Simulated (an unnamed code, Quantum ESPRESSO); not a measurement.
# honeycomb SnS, 2 layers, AB' stacking: response to a perpendicular field, part 2 of 6

How does honeycomb SnS, 2 layers, AB' stacking respond to a gate-like field without added charge?

Quantum ESPRESSO 7.5; plane-wave DFT, PBE, GBRV ultrasoft pseudopotentials; geometry and cross-check by the unnamed code with PAW datasets.

So far: Starting point; Relaxation with the unnamed code.

## Step 3: Ground state: no field

The zero-field run is the reference. tefield and dipfield are on already, so that all runs share k-points and boundary.

Level of this step: plane-wave DFT, PBE, GBRV ultrasoft pseudopotentials (Quantum ESPRESSO 7.5).

The input, f0.in:

```
&control
  prefix = 'f0'
  outdir = './out'
  pseudo_dir = './pseudo'
  calculation = 'scf'
  tprnfor = .true.
  tefield = .true.
  dipfield = .true.
/
&system
  ibrav = 0
  nat = 4
  ntyp = 2
  ecutwfc = 40
  ecutrho = 200
  occupations = 'smearing'
  smearing = 'fd'
  degauss = 0.004
  edir = 3
  emaxpos = 0.97
  eopreg = 0.04
  eamp = 0.0
/
&electrons
  conv_thr = 1e-09
  mixing_beta = 0.4
  electron_maxstep = 120
  mixing_mode = 'plain'
/
ATOMIC_SPECIES
  S   32.0600  s_pbe_v1.4.uspp.F.UPF
  Sn  118.7100  sn_pbe_v1.4.uspp.F.UPF
CELL_PARAMETERS angstrom
  3.73292319772542 0.00000000000000 -0.00000000000000
  -1.86646159886271 3.23280631960645 -0.00000000000000
  -0.00000000000000 -0.00000000000000 23.22000000000000
ATOMIC_POSITIONS crystal
  S   0.666666666667 0.333333333333 0.372253343987
  Sn  0.333333333333 0.666666666667 0.435110463538
  S   0.666666666667 0.333333333333 0.564579380667
  Sn  -0.000000000000 -0.000000000000 0.628056811809
K_POINTS automatic
  12 12 1 0 0 0
```

Launch:

```
> OMP_NUM_THREADS=1 mpirun -n 4 pw.x -nk 4 -in f0.in > f0.out
```

Output:

```text
Program PWSCF v.7.5 starts
[citation notice left out]

     Parallel version (MPI & OpenMP), running on       4 processor cores
     Number of MPI processes:                 4
     Threads/MPI process:                     1

     MPI processes distributed on     1 nodes
[...]
Current dimensions of program PWSCF are:
     Max number of different atomic species (ntypx) = 10
     Max number of k-points (npk) =  40000
     Max angular momentum in pseudopotentials (lmaxx) =  4
     Presently no symmetry can be used with electric field

     K-points division:     npool     =       4
     Subspace diagonalization in iterative solution of the eigenvalue problem:
     a serial algorithm will be used

     G-vector sticks info
     --------------------
     sticks:   dense  smooth     PW     G-vecs:    dense   smooth      PW
     Sum         685     559    187                90185    64599   11927

     Using Slab Decomposition

     bravais-lattice index     =            0
     lattice parameter (alat)  =       7.0542  a.u.
     unit-cell volume          =    1890.9827 (a.u.)^3
     number of atoms/cell      =            4
     number of atomic types    =            2
     number of electrons       =        40.00
     number of Kohn-Sham states=           24
     kinetic-energy cutoff     =      40.0000  Ry
     charge density cutoff     =     200.0000  Ry
     scf convergence threshold =      1.0E-09
     mixing beta               =       0.4000
     number of iterations used =            8  plain     mixing
     Exchange-correlation=  SLA  PW   PBX  PBC
                           (   1   4   3   4   0   0   0)

     celldm(1)=   7.054202  celldm(2)=   0.000000  celldm(3)=   0.000000
     celldm(4)=   0.000000  celldm(5)=   0.000000  celldm(6)=   0.000000

     crystal axes: (cart. coord. in units of alat)
               a(1) = (   1.000000   0.000000  -0.000000 )
               a(2) = (  -0.500000   0.866025  -0.000000 )
               a(3) = (  -0.000000  -0.000000   6.220326 )

     reciprocal axes: (cart. coord. in units 2 pi/alat)
               b(1) = (  1.000000  0.577350  0.000000 )
               b(2) = (  0.000000  1.154701  0.000000 )
               b(3) = (  0.000000  0.000000  0.160763 )

     PseudoPot. # 1 for S  read from file:
     ./pseudo/s_pbe_v1.4.uspp.F.UPF
     Pseudo is Ultrasoft + core correction, Zval =  6.0
     Generated by new atomic code, or converted to UPF format
     Using radial grid of  907 points,  6 beta functions with:
                l(1) =   0
                l(2) =   0
                l(3) =   1
                l(4) =   1
                l(5) =   2
                l(6) =   2
     Q(r) pseudized with  8 coefficients,  rinner =    1.300   1.300   1.300
                                                       1.300   1.300

     PseudoPot. # 2 for Sn read from file:
     ./pseudo/sn_pbe_v1.4.uspp.F.UPF
     Pseudo is Ultrasoft + core correction, Zval = 14.0
     Generated by new atomic code, or converted to UPF format
     Using radial grid of  891 points,  6 beta functions with:
                l(1) =   0
                l(2) =   0
                l(3) =   1
                l(4) =   1
                l(5) =   2
                l(6) =   2
     Q(r) pseudized with  8 coefficients,  rinner =    1.350   1.350   1.350
                                                       1.350   1.350

     atomic species   valence    mass     pseudopotential
     S                 6.00    32.06000     S ( 1.00)
     Sn               14.00   118.71000     Sn( 1.00)

     No symmetry found

   Cartesian axes

     site n.     atom                  positions (alat units)
         1        S      tau(   1) = (   0.5000000   0.2886751   2.3155372  )
         2        Sn     tau(   2) = (  -0.0000000   0.5773503   2.7065290  )
         3        S      tau(   3) = (   0.5000000   0.2886751   3.5118679  )
         4        Sn     tau(   4) = (   0.0000000  -0.0000000   3.9067182  )

     number of k points=    74  Fermi-Dirac smearing, width (Ry)=  0.0040
                       cart. coord. in units 2pi/alat
        k(    1) = (   0.0000000   0.0000000   0.0000000), wk =   0.0138889
        k(    2) = (   0.0000000   0.0962250   0.0000000), wk =   0.0277778
        k(    3) = (   0.0000000   0.1924501   0.0000000), wk =   0.0277778
        k(    4) = (   0.0000000   0.2886751   0.0000000), wk =   0.0277778
        k(    5) = (   0.0000000   0.3849002   0.0000000), wk =   0.0277778
        k(    6) = (   0.0000000   0.4811252   0.0000000), wk =   0.0277778
        k(    7) = (   0.0000000  -0.5773503   0.0000000), wk =   0.0138889
        k(    8) = (   0.0833333   0.0481125   0.0000000), wk =   0.0277778
        k(    9) = (   0.0833333   0.1443376   0.0000000), wk =   0.0277778
        k(   10) = (   0.0833333   0.2405626   0.0000000), wk =   0.0277778
[...]
k(   74) = (  -0.5000000  -0.8660254   0.0000000), wk =   0.0138889

     Dense  grid:    90185 G-vectors     FFT dimensions: (  32,  32, 200)

     Smooth grid:    64599 G-vectors     FFT dimensions: (  30,  30, 180)

     Initial potential from superposition of free atoms

     starting charge      37.9998, renormalised to      40.0000

     negative rho (up, down):  2.770E-04 0.000E+00

     Adding external electric field

     Computed dipole along edir(3) :
        Dipole                1.7505 Ry au,          4.4494 Debye
        Dipole field          0.0116 Ry au,

        Potential amp.       -0.9801 Ry
        Total length         42.1243 bohr

     Starting wfcs are   26 randomized atomic wfcs

     Self-consistent Calculation

     iteration #  1     ecut=    40.00 Ry     beta= 0.40
     Davidson diagonalization with overlap
     ethr =  1.00E-02,  avg # of iterations =  9.1

     negative rho (up, down):  4.171E-06 0.000E+00

     Adding external electric field

     Computed dipole along edir(3) :
        Dipole              -26.7217 Ry au,        -67.9198 Debye
        Dipole field         -0.1776 Ry au,

        Potential amp.       14.9606 Ry
        Total length         42.1243 bohr

     total energy              =    -318.53803708 Ry
     estimated scf accuracy    <      79.49966338 Ry

     iteration #  2     ecut=    40.00 Ry     beta= 0.40
[...]
total energy              =    -366.77210397 Ry
     estimated scf accuracy    <       0.08595491 Ry

     iteration # 13     ecut=    40.00 Ry     beta= 0.40
[...]
negative rho (up, down):  1.590E-03 0.000E+00

[...]
Dipole                0.0024 Ry au,          0.0060 Debye
[...]
total energy              =    -366.77827702 Ry
     estimated scf accuracy    <       0.11704151 Ry

     iteration # 14     ecut=    40.00 Ry     beta= 0.40
[...]
negative rho (up, down):  3.062E-03 0.000E+00

[...]
Dipole                0.1577 Ry au,          0.4010 Debye
[...]
total energy              =    -366.76554355 Ry
     estimated scf accuracy    <       0.08097247 Ry

[...]
iteration # 21     ecut=    40.00 Ry     beta= 0.40
[...]
c_bands:  1 eigenvalues not converged
     c_bands:  1 eigenvalues not converged
[...]
negative rho (up, down):  1.699E-04 0.000E+00

[...]
Dipole                0.2565 Ry au,          0.6520 Debye
[...]
total energy              =    -366.76774530 Ry
     estimated scf accuracy    <       0.00013404 Ry

     iteration # 22     ecut=    40.00 Ry     beta= 0.40
[...]
negative rho (up, down):  7.432E-05 0.000E+00

[...]
Dipole                0.2552 Ry au,          0.6487 Debye
[...]
total energy              =    -366.76772471 Ry
     estimated scf accuracy    <       0.00007673 Ry

     iteration # 23     ecut=    40.00 Ry     beta= 0.40
[...]
negative rho (up, down):  6.360E-05 0.000E+00

[...]
Dipole                0.2549 Ry au,          0.6480 Debye
[...]
total energy              =    -366.76773461 Ry
     estimated scf accuracy    <       0.00000071 Ry

     iteration # 24     ecut=    40.00 Ry     beta= 0.40
[...]
negative rho (up, down):  5.428E-05 0.000E+00

[...]
Dipole                0.2548 Ry au,          0.6477 Debye
[...]
total energy              =    -366.76773579 Ry
     estimated scf accuracy    <       0.00000061 Ry

     iteration # 25     ecut=    40.00 Ry     beta= 0.40
[...]
negative rho (up, down):  5.136E-05 0.000E+00

[...]
Dipole                0.2549 Ry au,          0.6478 Debye
[...]
total energy              =    -366.76773579 Ry
     estimated scf accuracy    <       0.00000011 Ry

     iteration # 26     ecut=    40.00 Ry     beta= 0.40
[...]
negative rho (up, down):  5.213E-05 0.000E+00

[...]
Dipole                0.2548 Ry au,          0.6477 Debye
[...]
total energy              =    -366.76773583 Ry
     estimated scf accuracy    <       0.00000009 Ry

     iteration # 27     ecut=    40.00 Ry     beta= 0.40
[...]
negative rho (up, down):  5.253E-05 0.000E+00

[...]
Dipole                0.2548 Ry au,          0.6477 Debye
[...]
total energy              =    -366.76773584 Ry
     estimated scf accuracy    <          4.3E-09 Ry

     iteration # 28     ecut=    40.00 Ry     beta= 0.40
[...]
negative rho (up, down):  5.280E-05 0.000E+00

[...]
Dipole                0.2548 Ry au,          0.6477 Debye
[...]
End of self-consistent calculation

          k = 0.0000 0.0000 0.0000 (  8027 PWs)   bands (ev):

   -22.2545 -22.2545 -22.1578 -22.1539 -22.1539 -21.3483 -21.3483 -21.2544
   -21.2495 -21.2495 -14.6091 -13.6386  -7.7965  -6.5084  -2.5906  -2.4659
    -2.4659  -1.5007  -1.5007  -0.7933   0.8619   2.3786   3.3129   3.5139

          k = 0.0000 0.0962 0.0000 (  8017 PWs)   bands (ev):

   -22.2559 -22.2506 -22.1578 -22.1544 -22.1543 -21.3497 -21.3443 -21.2538
   -21.2503 -21.2500 -14.5441 -13.5733  -7.7508  -6.4932  -2.9589  -2.5532
    -2.4548  -1.9328  -1.5883  -0.6850   1.1737   2.5791   3.2295   3.4413

          k = 0.0000 0.1925 0.0000 (  8050 PWs)   bands (ev):

   -22.2600 -22.2399 -22.1647 -22.1557 -22.1480 -21.3540 -21.3336 -21.2604
   -21.2513 -21.2444 -14.3568 -13.3850  -7.6383  -6.4820  -3.7444  -2.7930
    -2.7754  -2.2776  -1.8112  -0.6375   1.4756   2.4401   2.9450   3.7830

          k = 0.0000 0.2887 0.0000 (  8070 PWs)   bands (ev):

   -22.2664 -22.2253 -22.1743 -22.1574 -22.1385 -21.3607 -21.3190 -21.2699
   -21.2529 -21.2348 -14.0730 -13.0995  -7.5572  -6.5653  -4.4702  -3.4483
    -3.0485  -2.1581  -2.0850  -0.8040   1.1005   1.9730   2.7718   3.6324

          k = 0.0000 0.3849 0.0000 (  8072 PWs)   bands (ev):

   -22.2735 -22.2109 -22.1834 -22.1589 -22.1286 -21.3681 -21.3047 -21.2790
   -21.2543 -21.2248 -13.7452 -12.7694  -7.6835  -6.7804  -4.8763  -3.7137
    -3.2948  -2.3320  -2.2073  -1.1074   0.5785   1.5917   2.6325   3.5051

          k = 0.0000 0.4811 0.0000 (  8100 PWs)   bands (ev):

   -22.2792 -22.2005 -22.1898 -22.1598 -22.1212 -21.3741 -21.2945 -21.2853
   -21.2549 -21.2174 -13.4652 -12.4869  -7.9755  -7.0493  -4.8776  -3.6689
    -3.4615  -2.5366  -2.4992  -1.3257   0.2311   1.4870   2.3844   3.6391

[...]
the Fermi energy is    -0.2049 ev

!    total energy              =    -366.76773584 Ry
     estimated scf accuracy    <          9.6E-10 Ry
     smearing contrib. (-TS)   =      -0.00000751 Ry
     internal energy E=F+TS    =    -366.76772833 Ry

     The total energy is F=E-TS. E is the sum of the following terms:
     one-electron contribution =   -1565.12707398 Ry
     hartree contribution      =     794.86255942 Ry
     xc contribution           =    -102.78474808 Ry
     ewald contribution        =     506.28110278 Ry
     electric field correction =       0.00043153 Ry

     convergence has been achieved in  28 iterations

     negative rho (up, down):  5.280E-05 0.000E+00

     Forces acting on atoms (cartesian axes, Ry/au):

     atom    1 type  1   force =    -0.00000012   -0.00000020   -0.00300513
     atom    2 type  2   force =     0.00000028   -0.00000034   -0.00202771
     atom    3 type  1   force =    -0.00000002   -0.00000013    0.00167568
     atom    4 type  2   force =    -0.00000014    0.00000067    0.00335717

     Total force =     0.005217     Total SCF correction =     0.000230

[...]
=------------------------------------------------------------------------------=
   JOB DONE.
=------------------------------------------------------------------------------=
[key lines of the parts left out:]
Dipole field          0.0017 Ry au,
```

Hardware: 4 MPI ranks of Arm Neoverse V2, shared host.

This step gave:

| Property | Result |
| --- | --- |
| free energy | -4990.1293 eV |
| energy at zero smearing | -4990.1292 eV |
| Fermi energy | -0.2049 eV |
| dipole along the normal | 0.1348 e·Å |
| valence top, on the run's zero | -0.6243 eV |
| conduction bottom, on the run's zero | 0.1437 eV |
| gap by band count | 0.7680 eV |

The run needed 28 iterations to bring the estimated error under 1e-09 Ry; the largest force on any atom, held or free, is 0.09 eV/Å.

## Step 4: Potential by pp.x

The vacuum level is read from the electrostatic potential (plot_num = 11), averaged over planes.

The input, f0.pot.in:

```
&inputpp
  prefix = 'f0'
  outdir = './out'
  filplot = 'f0.pot.dat'
  plot_num = 11
/
```

Launch:

```
> OMP_NUM_THREADS=1 mpirun -n 4 pp.x -in f0.pot.in > f0.pot.out
```

This step gave:

| Item | Value |
| --- | --- |
| slope of the potential above | 1.52e-4 eV/Å |
| upper vacuum line continued to the top atoms, over the valence top | 4.230 eV |
| slope of the potential below | -1.12e-5 eV/Å |
| lower vacuum line continued to the bottom atoms, over the valence top | 6.253 eV |
| vacuum level at the upper face over the valence top of the mesh | 4.231 eV |
| vacuum level at the lower face over the valence top of the mesh | 6.253 eV |

The vacuum is flat to 0.2 meV/Å, so its level is well defined. Inside the slab the curve depends on the local part of the pseudopotentials; only the vacuum level has a meaning of its own.

(Continued in part 3 of 6.)

[Logs are printed without paths, hosts, clocks, repeated set-up lines and the standing remarks that a program may print on its own settings, such as how far it seeks lower states.]

[Hosts, paths, dates, database ids (printed as entryN), source tags and the programs' standing remarks are cut or masked in the printed files.]

[Maps of the electrostatic potential energy from the unnamed code leave out the sawtooth potential of an applied field or a dipole correction, so their vacuum need not be flat; planar profiles and work functions include it.]
